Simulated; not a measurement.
# Relaxing random alloy of the polar orthorhombic (Pca2_1) HfO2 with Si on Hf sites line, x = 0.1875 (96 atoms)

Aim: bring random alloy of the polar orthorhombic (Pca2_1) HfO2 with Si on Hf sites line, x = 0.1875 (96 atoms) to a nearby minimum of the energy and see what moves.

Program: an electronic-structure code. Level of theory: Kohn-Sham DFT, PBE, PAW (set soft_2), plane waves. Results are calculated unless marked as measured.

## (1) The starting structure

The cell holds 96 atoms: 26 Hf, 6 Si and 64 O. Its edges and angles: a = 10.401 Å, b = 9.967 Å, c = 10.026 Å, α = 90.0°, β = 90.0°, γ = 90.0°. It derives from HfO2 (polar orthorhombic (Pca2_1) HfO2 with Si on Hf sites) and SiO2, repeated 2×2×2. Polar orthorhombic (Pca2_1) HfO2 with Si on Hf sites: 96 atoms, 6 of 32 Hf sites given to Si at random, cell and internal coordinates interpolated linearly between the end members (Vegard's rule); not relaxed, displaced by a Gaussian of 0.02 Å. Lattice constants are starting values near those of PBE.

Before any run, some limits are plain. The host structure and its lattice constant were typed by rule, without a check against the phase diagram. Spin–orbit coupling is left out, which matters for the levels of the heavy elements.

## (2) Single point at the start

The forces at the start show how far the geometry lies from a minimum of this functional.

File input.yaml:

```yaml
crystal:
  lattice:
    - [10.40129, 0.0, 0.0]
    - [0.0, 9.96708, 0.0]
    - [0.0, 0.0, 10.02629]
  atoms:
    - { symbol: Hf, position: [0.01862, 0.13127, 0.12895] }
    - { symbol: Hf, position: [0.48244, 0.36924, 0.37541] }
    - { symbol: Si, position: [0.26885, 0.36597, 0.13064] }
    - { symbol: Hf, position: [0.23402, 0.13543, 0.37589] }
    - { symbol: O, position: [0.17938, 0.03023, 0.05526] }
    - { symbol: O, position: [0.31789, 0.46865, 0.30125] }
    - { symbol: O, position: [0.43008, 0.47017, 0.0508] }
    - { symbol: O, position: [0.0722, 0.03281, 0.304] }
    - { symbol: O, position: [0.36523, 0.23063, 0.00425] }
    - { symbol: O, position: [0.1347, 0.26746, 0.25556] }
    - { symbol: O, position: [0.11217, 0.2672, 0.00313] }
    - { symbol: O, position: [0.38487, 0.23065, 0.25447] }
    - { symbol: Hf, position: [0.01335, 0.13297, 0.63331] }
    - { symbol: Si, position: [0.48593, 0.36712, 0.87823] }
    - { symbol: Hf, position: [0.26406, 0.3709, 0.6301] }
    - { symbol: Hf, position: [0.23328, 0.13288, 0.88419] }
    - { symbol: O, position: [0.18023, 0.03224, 0.5536] }
    - { symbol: O, position: [0.31932, 0.46671, 0.8023] }
    - { symbol: O, position: [0.4296, 0.47018, 0.55467] }
    - { symbol: O, position: [0.07179, 0.03157, 0.80477] }
    - { symbol: O, position: [0.36205, 0.23451, 0.50552] }
    - { symbol: O, position: [0.13593, 0.26898, 0.75435] }
    - { symbol: O, position: [0.11568, 0.27105, 0.50886] }
    - { symbol: O, position: [0.38381, 0.2291, 0.75349] }
    - { symbol: Hf, position: [0.01581, 0.63426, 0.13063] }
    - { symbol: Hf, position: [0.48061, 0.86689, 0.38165] }
    - { symbol: Si, position: [0.26594, 0.86903, 0.12956] }
    - { symbol: Hf, position: [0.23411, 0.63287, 0.38082] }
    - { symbol: O, position: [0.18038, 0.53124, 0.05166] }
    - { symbol: O, position: [0.32073, 0.96924, 0.30525] }
    - { symbol: O, position: [0.43231, 0.96937, 0.05225] }
    - { symbol: O, position: [0.06877, 0.53185, 0.30315] }
    - { symbol: O, position: [0.36284, 0.73209, 0.00326] }
    - { symbol: O, position: [0.13784, 0.7671, 0.25694] }
    - { symbol: O, position: [0.11428, 0.76919, 0.00232] }
    - { symbol: O, position: [0.38683, 0.73349, 0.2526] }
    - { symbol: Hf, position: [0.01499, 0.63257, 0.62726] }
    - { symbol: Hf, position: [0.48511, 0.8692, 0.87829] }
    - { symbol: Hf, position: [0.26617, 0.86487, 0.62992] }
    - { symbol: Si, position: [0.23139, 0.63475, 0.88082] }
    - { symbol: O, position: [0.17995, 0.52944, 0.55554] }
    - { symbol: O, position: [0.32378, 0.96527, 0.80547] }
    - { symbol: O, position: [0.43313, 0.96968, 0.55061] }
    - { symbol: O, position: [0.07166, 0.53064, 0.8018] }
    - { symbol: O, position: [0.36113, 0.7331, 0.50608] }
    - { symbol: O, position: [0.1353, 0.76904, 0.75222] }
    - { symbol: O, position: [0.11504, 0.76809, 0.50413] }
    - { symbol: O, position: [0.3863, 0.73374, 0.756] }
    - { symbol: Hf, position: [0.51652, 0.13278, 0.13016] }
    - { symbol: Hf, position: [0.98569, 0.36797, 0.38136] }
    - { symbol: Hf, position: [0.7649, 0.36261, 0.13207] }
    - { symbol: Si, position: [0.73871, 0.13339, 0.3798] }
    - { symbol: O, position: [0.67974, 0.03076, 0.05303] }
    - { symbol: O, position: [0.81784, 0.46796, 0.30101] }
    - { symbol: O, position: [0.93048, 0.4684, 0.05399] }
    - { symbol: O, position: [0.56966, 0.03298, 0.30343] }
    - { symbol: O, position: [0.86771, 0.22819, 0.00321] }
    - { symbol: O, position: [0.63823, 0.27307, 0.254] }
    - { symbol: O, position: [0.61358, 0.26755, 0.00716] }
    - { symbol: O, position: [0.88595, 0.23336, 0.25386] }
    - { symbol: Si, position: [0.51305, 0.13313, 0.631] }
    - { symbol: Hf, position: [0.98699, 0.36728, 0.87877] }
    - { symbol: Hf, position: [0.76658, 0.36798, 0.63056] }
    - { symbol: Hf, position: [0.73436, 0.13483, 0.88074] }
    - { symbol: O, position: [0.68366, 0.03323, 0.55431] }
    - { symbol: O, position: [0.81687, 0.47021, 0.80384] }
    - { symbol: O, position: [0.93156, 0.4711, 0.5522] }
    - { symbol: O, position: [0.57158, 0.02987, 0.8069] }
    - { symbol: O, position: [0.86094, 0.22847, 0.50121] }
    - { symbol: O, position: [0.63479, 0.26575, 0.7584] }
    - { symbol: O, position: [0.61287, 0.26531, 0.50672] }
    - { symbol: O, position: [0.88537, 0.22952, 0.75625] }
    - { symbol: Hf, position: [0.5167, 0.63163, 0.13281] }
    - { symbol: Hf, position: [0.98475, 0.87074, 0.381] }
    - { symbol: Hf, position: [0.7685, 0.86772, 0.12757] }
    - { symbol: Hf, position: [0.73921, 0.6314, 0.3796] }
    - { symbol: O, position: [0.67865, 0.53059, 0.05348] }
    - { symbol: O, position: [0.82039, 0.97033, 0.30657] }
    [... 12 atom lines left out ...]
    - { symbol: O, position: [0.93161, 0.9721, 0.55451] }
    - { symbol: O, position: [0.5717, 0.52924, 0.80127] }
    - { symbol: O, position: [0.86073, 0.73447, 0.50399] }
    - { symbol: O, position: [0.63919, 0.76643, 0.75363] }
    - { symbol: O, position: [0.61368, 0.76985, 0.50462] }
    - { symbol: O, position: [0.88691, 0.73203, 0.75485] }
kpoints:
  mp_grid: { grid: [2, 2, 2] }
hamiltonian:
  xc: pbe
scf:
  occupations: { method: fermi_dirac, width: 0.025 }
output:
  forces: true
```

Run with:

```sh
$ dft run input.yaml --threads 6 --pin off --max-ram 102400MiB --backend cuda --events-out ev --progress --plain --runs-dir out
```

Numbers of over 12 decimals in the logs are rounded to 6 here.

The log of the run:

```text
Engine: dft, x86_64-unknown-linux-gnu
Pseudopotentials: kind: paw
Pseudopotential: Hf, paw, valence charge 26, recommended cutoff 420 eV (normal), Hf.paw
Pseudopotential: Si, paw, valence charge 4, recommended cutoff 420 eV (normal), Si.paw
Pseudopotential: O, paw, valence charge 6, recommended cutoff 420 eV (normal), O.paw
Functional definition: PBE
  parameter kappa = 0.804
  parameter beta = 0.066725
  exchange = pbe_x(kappa = kappa, mu = beta*pi^2/3)
  correlation = pbe_c(beta = beta)
concurrent solve slots: 4 of 6 are kept, ahead of what memory takes: no pass of the eigensolver takes more rounds on 4
device memory: the entry about to start is reckoned to put 17.1 GiB on a device that reports 58.7 GiB free
GPU FFT provider: cuFFT
GPU libraries: cuBLAS 13.8.2, cuFFT 12.4.0, cuSOLVER 12.3.4
Crystal: 96 atoms, lattice volume = 1039.430 Å³
Basis set: ecut = 420 eV, 20347 PW (Γ), exchange–correlation on 144×144×144 points (8 copies of the dense FFT grid, shifted against one another)
Bands: 638, of which v1, the nominal top of the filled ones, is band 542 counted from 1 (541 counted from 0)
Symmetry: 1 space group operations
Space group: P1 (ITA 1), of the structure as read, at distance tolerance 1.0e-4 Å
k-points: 8
Non-local potential: Hf, projectors of the file, l = 0: 3, l = 1: 2, l = 2: 2, l = 3: 3
Non-local potential: Si, projectors of the file, l = 0: 2, l = 1: 2, l = 2: 2
Non-local potential: O, projectors of the file, l = 0: 2, l = 1: 2, l = 2: 1
PAW form: soft (Blöchl's): semilocal exchange-correlation on the pseudo side does not see the compensation charge
PAW one-centre angular grid: Hf, 590 points (default); XC on 64 Gauss nodes
PAW one-centre angular grid: Si, 110 points (default); XC on 64 Gauss nodes
PAW one-centre angular grid: O, 110 points (default); XC on 64 Gauss nodes
Initial density: superposition of atomic densities (neutral atoms: chi_scale 0, normalization atom), corrected by the library's trained network
Initial wavefunctions: pseudopotential atomic-orbital guess
GPU buffer pool allocated for 373248 grid points (all kernels)
GPU transforms: local potential and band sums: pruned to the plane-wave sphere, on 72×72×72
Functional: x = pbe(κ = 0.804, μ = 0.219515), c = pbe(β = 0.066725)
SCF iter   1: F=—  HF=-449017.146631 eV  |F-HF|=—  |Δ(HF+E_count)|=         —  Δρ=5.03e-3  dr2=4.13e-1  ethr=1.77e-3  ⟨swp⟩=6.0  Hψ=15645  notcnv=0  defer=654
preconditioner: auto → Resta (q_TF=auto, 2.747 Å⁻¹)  ε∞=5.6  [insulator: Δε(μ)=2.267 eV  Ē_g=17.210 eV  σ=0.025 eV  W_gap=1.00  n_scr=372 (ndim 8)  ℏωp=37.0 eV  f_vac=0.033  D(μ)=0.00/eV (n_scr^D=0)  ε∞_Penn≈5.6]
SCF iter   2: F=—  HF=-449017.085939 eV  |F-HF|=—  |Δ(HF+E_count)|=   6.07e-2  Δρ=2.55e-3  dr2=8.52e-2  ethr=3.81e-5  ⟨swp⟩=2.0  Hψ=7456  notcnv=0  defer=720
SCF iter   3: F=—  HF=-449017.080306 eV  |F-HF|=—  |Δ(HF+E_count)|=   5.63e-3  Δρ=1.12e-3  dr2=2.05e-2  ethr=7.86e-6  ⟨swp⟩=2.0  Hψ=6452  notcnv=0  defer=640
automatic band count: iteration 3 solves 628 bands in place of 638: the levels show a gap, and the empty bands left out lie too high to hold charge; the band table lists the bands solved (type scf.n_extra_bands for more)
SCF iter   4: F=—  HF=-449017.081821 eV  |F-HF|=—  |Δ(HF+E_count)|=   1.52e-3  Δρ=3.86e-4  dr2=1.64e-3  ethr=1.89e-6  ⟨swp⟩=2.0  Hψ=7918  notcnv=0  defer=640
SCF iter   5: F=—  HF=-449017.071784 eV  |F-HF|=—  |Δ(HF+E_count)|=   1.00e-2  Δρ=2.47e-4  dr2=5.68e-4  ethr=1.51e-7  ⟨swp⟩=2.0  Hψ=7888  notcnv=0  defer=640
SCF iter   6: F=—  HF=-449017.071675 eV  |F-HF|=—  |Δ(HF+E_count)|=   1.09e-4  Δρ=5.66e-5  dr2=2.80e-5  ethr=5.24e-8  ⟨swp⟩=2.0  Hψ=7888  notcnv=0  defer=640
SCF iter   7: F=—  HF=-449017.079052 eV  |F-HF|=—  |Δ(HF+E_count)|=   7.38e-3  Δρ=3.46e-5  dr2=1.02e-5  ethr=2.59e-9  ⟨swp⟩=2.0  Hψ=8712  notcnv=0  defer=640
SCF iter   8: F=—  HF=-449017.079053 eV  |F-HF|=—  |Δ(HF+E_count)|=   2.42e-7  Δρ=1.09e-5  dr2=1.15e-6  ethr=9.43e-10  ⟨swp⟩=2.0  Hψ=7888  notcnv=0  defer=640
SCF iter   9: F=—  HF=-449017.079053 eV  |F-HF|=—  |Δ(HF+E_count)|=   4.51e-7  Δρ=6.04e-6  dr2=3.44e-7  ethr=1.06e-10  ⟨swp⟩=2.0  Hψ=8680  notcnv=0  defer=640
SCF iter  10: F=-449017.079053 eV  HF=-449017.079053 eV  |F-HF|=3.43e-8  |Δ(HF+E_count)|=   1.93e-8  Δρ=2.85e-6  dr2=7.15e-8  ethr=9.23e-12  ⟨swp⟩=2.4  Hψ=17840  notcnv=0
SCF 1 converged in 10 iterations: F = -449017.079053 eV  dr2 = 7.15e-8
  greatest PAW one-centre occupation: 0.999 electrons in one spin orbital (limit 2), on the Hf atom at site 15 (counted from 0), in its partial waves of l = 0
SCF converged after 10 iterations
Free energy (F): -449017.079053 eV
Harris-Foulkes:  -449017.079053 eV  (|F-HF|=3.43e-8)
Internal energy: -449017.079053 eV  (E = F + TS)
E sigma→0 (E₀):  -449017.079053 eV
Fermi energy:    14.910488 eV
--- Per-component energies (eV) ---
  E_band       = 334.967280
  E_kinetic    = 22471.196219
  E_local      = -176598.283223  (includes V_loc(G=0)·N_el)
  E_nonlocal   = -29111.970606
  E_hartree    = 81053.604308
  E_xc         = -12867.455016
  E_vxc        = -13249.147332  (∫ρ·V_xc dr)
  E_paw        = -193314.520067  (= ΣΔE_a)
  E_vpaw       = 34715.826400  (= ΣTr[D̂ρ^β])
  E_aug_tail   = 0.158198  (compensation charges beyond the density's cutoff)
  E_ewald      = -140649.808866
  E_smearing   = -0.000000  (= −TS)
  E_closure    = -0.000000  (closes the sum)
  Σ components = -449017.079053   (vs F -449017.079053, Δ=0.00e0)
--- Forces (eV/Å), atoms counted from 1 ---
  atom   1  Hf    -1.07262595     0.49267360     0.14722352
  atom   2  Hf     0.30348519    -1.21971382     1.38144758
  atom   3  Si     1.13180171     1.46215296     0.11362051
  atom   4  Hf     0.68192449    -0.24924535     1.40461996
  atom   5  O      1.66402354    -2.85361625     1.60378774
  atom   6  O     -0.73058483    -1.27790928    -1.98264105
  atom   7  O     -0.96599020    -2.71032161    -0.96883294
  atom   8  O     -0.38762775     0.05623708    -0.05197129
  atom   9  O     -0.34099892     2.20539655     0.81778067
  atom  10  O      1.41864928     1.75223704    -2.09160786
  atom  11  O      1.08872899    -0.11633763     0.95750957
  atom  12  O     -1.04787512     0.90251271    -1.00975506
  atom  13  Hf     0.95477183     0.02373037    -0.82022638
  atom  14  Si    -0.48918733     1.33630345     0.71524402
[...]
atom  95  O     -0.20682691    -0.24577276     0.25039886
  atom  96  O      0.06334803    -0.05577141    -0.01939278
  max |Σ_I F_I| component: 1.48e-4 eV/Å
```

It took 6.7 s on 1 × NVIDIA H100 80GB HBM3 with 6 threads of AMD EPYC 7R13 (Zen 3), shared host; peak memory 1.4 GiB.

In the SCF lines HF is the Harris–Foulkes energy and dr2 the Hartree energy of the density residual, in eV; the loop may stop once dr2 is under the threshold and the program's other checks hold. Hψ counts applications of the Hamiltonian.

That memory is the host's; the program planned up to 17.1 GiB on the GPU.

Numbers from this run:

| Item | Value |
| --- | --- |
| free energy | -449017.0791 eV |
| free energy per atom | -4677.2612 eV/atom |
| SCF cycles | 10 |
| r.m.s. force component | 0.9706 eV/Å |
| longest force | 3.693 eV/Å |
| Fermi energy | 14.91 eV |

The r.m.s. force component of 0.97 eV/Å sets the starting point.

Length of the force by element:

| element | coordination | atoms | mean length of the force (eV/Å) | spread | least | most |
| --- | --- | --- | --- | --- | --- | --- |
| Hf | all | 26 | 1.19 | 0.522 | 0.114 | 2.19 |
| O | all | 64 | 1.50 | 1.03 | 0.0866 | 3.69 |
| Si | all | 6 | 1.54 | 0.361 | 1.09 | 2.08 |

(Continued in part 2 of 4.)

[Logs are printed without paths, hosts, clocks, repeated set-up lines and the standing remarks that a program may print on its own settings, such as how far it seeks lower states.]

[Hosts, paths, dates, database ids (printed as entryN), source tags and the programs' standing remarks are cut or masked in the printed files.]
